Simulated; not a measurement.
# Magnetic state of free-standing triangular Cr monolayer, spacing 3.072 A from several starts

Does free-standing triangular Cr monolayer, spacing 3.072 A prefer parallel or opposed moments?

Main program and level: unnamed code; PBE; plane-wave spin-polarised DFT, collinear, PAW, self-consistent single point; PAW set soft_1.

### 1. The structure

The cell holds 1 atom: 1 Cr. Cell: a = 3.072 Å, b = 3.072 Å, c = 14.000 Å, α = 90.0°, β = 90.0°, γ = 120.0°. model lattice. Vacuum lies along c.

### 2. Run 1 (ferro +)

The density is converged from the given moments; the state reached depends on that start.

All moments start parallel, the simplest order.

Contents of input.yaml:

```yaml
crystal:
  lattice:
    - [3.072, 0.0, 0.0]
    - [-1.536, 2.66043, 0.0]
    - [0.0, 0.0, 14.0]
  atoms:
    - { symbol: Cr, position: [0.0, 0.0, 0.5], spin: 2.5 }
magnetization:
  spin_polarized: true
kpoints:
  mp_grid: { grid: [16, 16, 1] }
hamiltonian:
  xc: pbe
  pseudopotentials: { kind: paw, paw: { folder: soft_1 } }
scf:
  occupations: { method: fermi_dirac, width: 0.1 }
  lower_state_search: "off"
checkpoint:
  write: ground.run
  compress: false
  write_wavefunctions: false
  write_every: 100000
```

Launch:

```
$ dft run input.yaml --threads 4 --pin off --max-ram 8192MiB --backend cpu --events-out ev --progress --plain --runs-dir out
```

Numbers of over 12 decimals in the logs are rounded to 6 here.

Log:

```text
Engine: dft, aarch64-unknown-linux-gnu
Pseudopotentials: kind: paw
Pseudopotential: Cr, paw, valence charge 14, recommended cutoff 420 eV (normal), soft_1/Cr.paw
Functional definition: PBE
  parameter kappa = 0.804
  parameter beta = 0.066725
  exchange = pbe_x(kappa = kappa, mu = beta*pi^2/3)
  correlation = pbe_c(beta = beta)
Crystal: 1 atoms, lattice volume = 114.420 Å³
Basis set: ecut = 420 eV, 2207 PW (Γ)
Bands: 13, of which v1, the nominal top of the filled ones, is band 7 counted from 1 (6 counted from 0)
Symmetry: 24 space group operations
Space group: P6/mmm (ITA 191), of the structure as read, at distance tolerance 4.9e-5 Å
Magnetic group: BNS 191.233 (UNI 1463), of the structure as read, at distance tolerance 4.9e-5 Å
k-points: 30 of 256
Non-local potential: Cr, projectors of the file, l = 0: 3, l = 1: 2, l = 2: 3, l = 3: 1
PAW form: soft (Blöchl's): semilocal exchange-correlation on the pseudo side does not see the compensation charge
PAW one-centre angular grid: Cr, 590 points (default); XC on 64 Gauss nodes
Initial density: superposition of atomic densities (neutral atoms: chi_scale 0, normalization atom)
Starting moments: Σ|m| = 2.5 μB on 1 of 1 site
Initial wavefunctions: pseudopotential atomic-orbital guess
Functional: x = pbe(κ = 0.804, μ = 0.219515), c = pbe(β = 0.066725)
SCF iter   1: F=—  HF=-3374.857348 eV  |F-HF|=—  |Δ(HF+E_count)|=         —  Δρ=3.31e-2 (↑2.60e-2 ↓3.31e-2)  dr2=3.43e0  dr2_m=2.09e-1  M=3.609 μB ∫|m|=3.612 μB  β_m=1.00  ethr=3.10e-3  ⟨swp⟩=5.3  Hψ=4089  notcnv=0
preconditioner: auto → LDOS  [metal: Δε(μ)=0.018 eV  Ē_g=4.394 eV  σ=0.100 eV  W_gap=0.04  n_scr=8 (ndim 8)  ℏωp=8.5 eV  f_vac=0.660  D(μ)=4.00/eV (n_scr^D=28)]
spin=Collinear: LDOS preconditioning applied to the charge; magnetization (m = ρ↑ − ρ↓) channel mixes plain (no charge-response kernel on spin).
SCF iter   2: F=—  HF=-3374.879741 eV  |F-HF|=—  |Δ(HF+E_count)|=   2.24e-2  Δρ=2.66e-2 (↑1.08e-2 ↓2.66e-2)  dr2=6.77e-1  dr2_m=3.01e-1  M=4.209 μB ∫|m|=4.212 μB  β_m=1.00  ethr=3.10e-3  ⟨swp⟩=2.4  Hψ=1906  notcnv=0
SCF iter   3: F=—  HF=-3374.816358 eV  |F-HF|=—  |Δ(HF+E_count)|=   6.34e-2  Δρ=1.07e-2 (↑9.08e-3 ↓1.07e-2)  dr2=6.15e-2  dr2_m=8.84e-2  M=4.469 μB ∫|m|=4.472 μB  β_m=1.00  ethr=3.10e-3  ⟨swp⟩=2.2  Hψ=1155  notcnv=0
SCF iter   4: F=—  HF=-3374.917647 eV  |F-HF|=—  |Δ(HF+E_count)|=   1.01e-1  Δρ=5.19e-3 (↑5.19e-3 ↓3.69e-3)  dr2=5.32e-3  dr2_m=1.83e-2  M=4.607 μB ∫|m|=4.610 μB  β_m=1.00  ethr=4.39e-4  ⟨swp⟩=2.6  Hψ=1463  notcnv=0
SCF iter   5: F=—  HF=-3375.015605 eV  |F-HF|=—  |Δ(HF+E_count)|=   9.80e-2  Δρ=2.71e-3 (↑2.71e-3 ↓1.50e-3)  dr2=3.03e-3  dr2_m=4.04e-3  M=4.680 μB ∫|m|=4.684 μB  β_m=0.30  ethr=3.80e-5  ⟨swp⟩=2.0  Hψ=1431  notcnv=0  defer=3
Mixer restart at iter 5: flushing history
spin-set hold released at iteration 5 (site moments contracting): the magnetisation degrees of freedom join the quasi-Newton model from the next iteration; the mixer history was flushed
SCF iter   6: F=—  HF=-3375.087848 eV  |F-HF|=—  |Δ(HF+E_count)|=   7.22e-2  Δρ=3.21e-3 (↑3.21e-3 ↓1.59e-3)  dr2=4.48e-3  dr2_m=5.59e-3  M=4.709 μB ∫|m|=4.713 μB  β_m=0.65  ethr=2.16e-5  ⟨swp⟩=2.1  Hψ=1316  notcnv=0  defer=3
SCF iter   7: F=—  HF=-3375.161082 eV  |F-HF|=—  |Δ(HF+E_count)|=   7.32e-2  Δρ=1.40e-3 (↑1.40e-3 ↓4.44e-4)  dr2=1.93e-3  dr2_m=4.08e-4  M=4.773 μB ∫|m|=4.776 μB  β_m=0.59  ethr=2.16e-5  ⟨swp⟩=2.0  Hψ=1564  notcnv=0  defer=3
SCF iter   8: F=—  HF=-3375.162473 eV  |F-HF|=—  |Δ(HF+E_count)|=   1.39e-3  Δρ=8.49e-4 (↑8.49e-4 ↓3.86e-4)  dr2=5.12e-4  dr2_m=3.47e-4  M=4.785 μB ∫|m|=4.788 μB  β_m=0.71  ethr=1.38e-5  ⟨swp⟩=2.3  Hψ=1503  notcnv=0  defer=6
SCF iter   9: F=—  HF=-3375.162714 eV  |F-HF|=—  |Δ(HF+E_count)|=   2.41e-4  Δρ=2.53e-4 (↑2.53e-4 ↓1.68e-4)  dr2=3.97e-5  dr2_m=3.99e-5  M=4.790 μB ∫|m|=4.793 μB  β_m=0.86  ethr=3.66e-6  ⟨swp⟩=1.9  Hψ=911  notcnv=0  defer=6
SCF iter  10: F=—  HF=-3375.162823 eV  |F-HF|=—  |Δ(HF+E_count)|=   1.10e-4  Δρ=4.73e-5 (↑4.73e-5 ↓4.58e-5)  dr2=5.39e-7  dr2_m=2.06e-6  M=4.795 μB ∫|m|=4.798 μB  β_m=0.93  ethr=2.84e-7  ⟨swp⟩=2.5  Hψ=1076  notcnv=0  defer=5
SCF iter  11: F=—  HF=-3375.162832 eV  |F-HF|=—  |Δ(HF+E_count)|=   8.30e-6  Δρ=8.84e-6 (↑7.47e-6 ↓8.84e-6)  dr2=1.11e-7  dr2_m=3.85e-8  M=4.797 μB ∫|m|=4.800 μB  β_m=0.96  ethr=7.14e-10  ⟨swp⟩=3.4  Hψ=1725  notcnv=0
iter 12 met the thresholds in force, and the SCF goes on: an eigenvalue changes by 0.70 meV, over its tolerance of 0.50 meV (output.eigenvalues, Limitations)
SCF iter  12: F=-3375.162832 eV  HF=-3375.162832 eV  |F-HF|=2.33e-9  |Δ(HF+E_count)|=   2.20e-7  Δρ=4.40e-6 (↑4.40e-6 ↓1.29e-6)  dr2=1.17e-8  dr2_m=7.41e-9  M=4.797 μB ∫|m|=4.801 μB  β_m=0.98  ethr=7.14e-10  ⟨swp⟩=2.0  Hψ=1450  notcnv=0
SCF iter  13: F=-3375.162832 eV  HF=-3375.162832 eV  |F-HF|=2.77e-10  |Δ(HF+E_count)|=   7.12e-9  Δρ=5.31e-7 (↑5.31e-7 ↓2.81e-7)  dr2=8.40e-11  dr2_m=1.56e-10  M=4.797 μB ∫|m|=4.801 μB  ethr=8.34e-11  ⟨swp⟩=1.0  Hψ=2040  notcnv=0
SCF 1 converged in 13 iterations: F = -3375.162832 eV  dr2 = 8.40e-11
  greatest PAW one-centre occupation: 1.000 electrons in one spin orbital (limit 2), on the Cr atom at site 0 (counted from 0), in its partial waves of l = 0
SCF converged after 13 iterations
an eigenvalue changed by more than its tolerance at an iteration that met the thresholds in force, so the SCF went on 1 time: the last check found none over its tolerance
Magnetization: 4.7975 μB (9.3987 up, 4.6013 down)
Absolute magnetization: 4.8008 μB (∫|ρ↑−ρ↓|, with the PAW one-centre terms)
Spin contamination: 0.0059 ħ² per cell (⟨S²⟩ above its minimum at these occupations)
Per-site moments (μB) at R_I (Å): [(4.210713, 1.267200)]
Free energy (F): -3375.162832 eV
Harris-Foulkes:  -3375.162832 eV  (|F-HF|=2.77e-10)
Internal energy: -3375.124654 eV  (E = F + TS)
E sigma→0 (E₀):  -3375.143743 eV
Entropy (-TS):   -0.038178 eV (-38.178 meV/atom)
Fermi energy:    -1.396534 eV
--- Per-component energies (eV) ---
  E_band       = -418.712750
  E_kinetic    = 297.572925
  E_local      = -5621.297685  (includes V_loc(G=0)·N_el)
  E_nonlocal   = 52.747039
  E_hartree    = 2637.934514
  E_xc         = -110.889979
  E_vxc        = -140.681192  (∫ρ·V_xc dr)
  E_paw        = -1227.103059  (= ΣΔE_a)
  E_vpaw       = -282.923188  (= ΣTr[D̂ρ^β])
  E_aug_tail   = 0.000864  (compensation charges beyond the density's cutoff)
  E_ewald      = 595.910727
  E_smearing   = -0.038178  (= −TS)
  E_closure    = -0.000000  (closes the sum)
  Σ components = -3375.162832   (vs F -3375.162832, Δ=0.00e0)
```

The job ended after 2.2 s (4 threads of Arm Neoverse V1, shared host; peak memory 0.36 GiB; 7.6 s of CPU time).

Reading the cycles: dr2 is the Hartree energy of the density residual (eV), the measure of convergence; HF is the Harris–Foulkes estimate of the energy, which meets the free energy F at convergence.

Site moment by atom:

| atom | site moment (μB) |
| --- | --- |
| Cr1 | 4.21 |

The run ends ferromagnetic, with moments up to 4.21 μB.

### 3. Run 2 (antiferro q=(0,1/2,0) +−)

Wavevectors q are in fractions of the reciprocal vectors of the first cell as typed.

Now an order with opposed moments, at the same cutoff and smearing.

The cell is doubled to 2 atoms to hold this order.

input.yaml, the sections that differ from step 2:

```yaml
crystal:
  lattice:
    - [3.072, 0.0, 0.0]
    - [-3.072, 5.32086, 0.0]
    - [0.0, 0.0, 14.0]
  atoms:
    - { symbol: Cr, position: [0.0, 0.0, 0.5], spin: 2.5 }
    - { symbol: Cr, position: [0.0, 0.5, 0.5], spin: -2.5 }
kpoints:
  mp_grid: { grid: [16, 8, 1] }
# magnetization, hamiltonian, scf, checkpoint: as in step 2
```

Log:

```text
[...]
Crystal: 2 atoms, lattice volume = 228.840 Å³
Basis set: ecut = 420 eV, 4461 PW (Γ)
Bands: 21, of which v1, the nominal top of the filled ones, is band 14 counted from 1 (13 counted from 0)
Symmetry: 8 space group operations
[...]
k-points: 41 of 128
[...]
Starting moments: Σ|m| = 5 μB on 2 of 2 sites
Starting magnetic order: antiferromagnet; a translation exchanges its spin sublattices: spin-degenerate at every k-point
[...]
the translation (0, 0.5, 0) carries every atom to within crystal.symmetry.tolerance of an atom of its element with the starting moment reversed, but both spin channels are solved: the dense FFT box has an odd point count along it
SCF iter   1: F=—  HF=-6750.218054 eV  |F-HF|=—  |Δ(HF+E_count)|=         —  Δρ=2.94e-2 (↑2.94e-2 ↓2.94e-2)  dr2=7.19e0  dr2_m=3.24e-1  M=0.000 μB ∫|m|=6.629 μB  β_m=1.00  ethr=3.10e-3  ⟨swp⟩=6.0  Hψ=7982  notcnv=0
[...]
SCF iter  11: F=-6750.886321 eV  HF=-6750.886321 eV  |F-HF|=2.15e-8  |Δ(HF+E_count)|=   4.42e-7  Δρ=4.27e-6 (↑4.27e-6 ↓4.06e-6)  dr2=6.31e-8  dr2_m=2.14e-8  M=0.000 μB ∫|m|=9.192 μB  ethr=3.57e-10  ⟨swp⟩=2.8  Hψ=3322  notcnv=0
SCF 1 converged in 11 iterations: F = -6750.886321 eV  dr2 = 6.31e-8
[...]
SCF converged after 11 iterations
Magnetization: 0.0001 μB (14.0000 up, 14.0000 down)
Absolute magnetization: 9.1925 μB (∫|ρ↑−ρ↓|, with the PAW one-centre terms)
[...]
Per-site moments (μB) at R_I (Å): [(4.163015, 1.267200), (-4.162944, 1.267200)]
Free energy (F): -6750.886321 eV
[...]
Internal energy: -6750.828593 eV  (E = F + TS)
E sigma→0 (E₀):  -6750.857457 eV
Entropy (-TS):   -0.057728 eV (-28.864 meV/atom)
Fermi energy:    -1.561921 eV
[...]
```

Elapsed: 5.5 s, on 4 threads; peak memory 0.67 GiB; 20 s of CPU time.

Site moment by atom:

| atom | site moment (μB) |
| --- | --- |
| Cr1 | 4.16 |
| Cr2 | -4.16 |

The run ends antiferromagnetic, with moments up to 4.16 μB, 280 meV an atom below the first run in free energy.

### 4. Energies of the orders

Lowest of the starts tried; no proof of the ground state. Ranking, by row:

| typed order | final state | order kept | energy over the lowest (meV an atom) | energy (meV a magnetic atom) | largest moment (μB) | net moment (μB a cell) | atoms |
| --- | --- | --- | --- | --- | --- | --- | --- |
| antiferro q=(0,1/2,0) +- | antiferromagnetic | yes | 0 | 0 | 4.163 | 0 | 2 |
| ferro + | ferromagnetic | yes | 280.3 | 280.3 | 4.211 | 4.797 | 1 |

### 5. Results

- lowest state found: antiferromagnetic (typed antiferro q=(0,1/2,0) +−)
- largest site moment in that state: 4.16 μB
- net moment a cell in that state: 0 μB
- next state: ferromagnetic, 280 meV a magnetic atom higher

What this shows: Of the runs that finished, the antiferromagnetic state from the start «antiferro q=(0,1/2,0) +−» lies lowest, with moments up to 4.16 μB, 280 meV a magnetic atom below the next, a ferromagnetic state. The moments on Cr change by no more than 2 % between the orders, so they keep their size. A coupling run on the lowest state with moments reads a negative rotation (-21 meV a cell at q = (0.25, -0.25, 0.00) of its cell, a point of a coarse mesh), so another order, collinear or not, may lie lower; for orders in the ranking the self-consistent energies outweigh this reading.

To bear in mind: Only free energies at a smearing of 0.1 eV are compared; with states at the Fermi level the differences shift at zero width. Only 2 distinct end states were reached, which is no proof of the ground state: further patterns and wavevectors are not in the ranking. The program's own search for lower states was off in the run that this rests on.

[Logs and program files are shortened in this print: banners, set-up blocks, solver, clock and traceback lines can be left out without a mark of their own.]

[Logs are printed without paths, hosts, clocks, repeated set-up lines and the standing remarks that a program may print on its own settings, such as how far it seeks lower states.]

[Hosts, paths, dates, database ids (printed as entryN), source tags and the programs' standing remarks are cut or masked in the printed files.]

[Where a cell is said to come from a database of computed structures, the database is the Materials Project.]
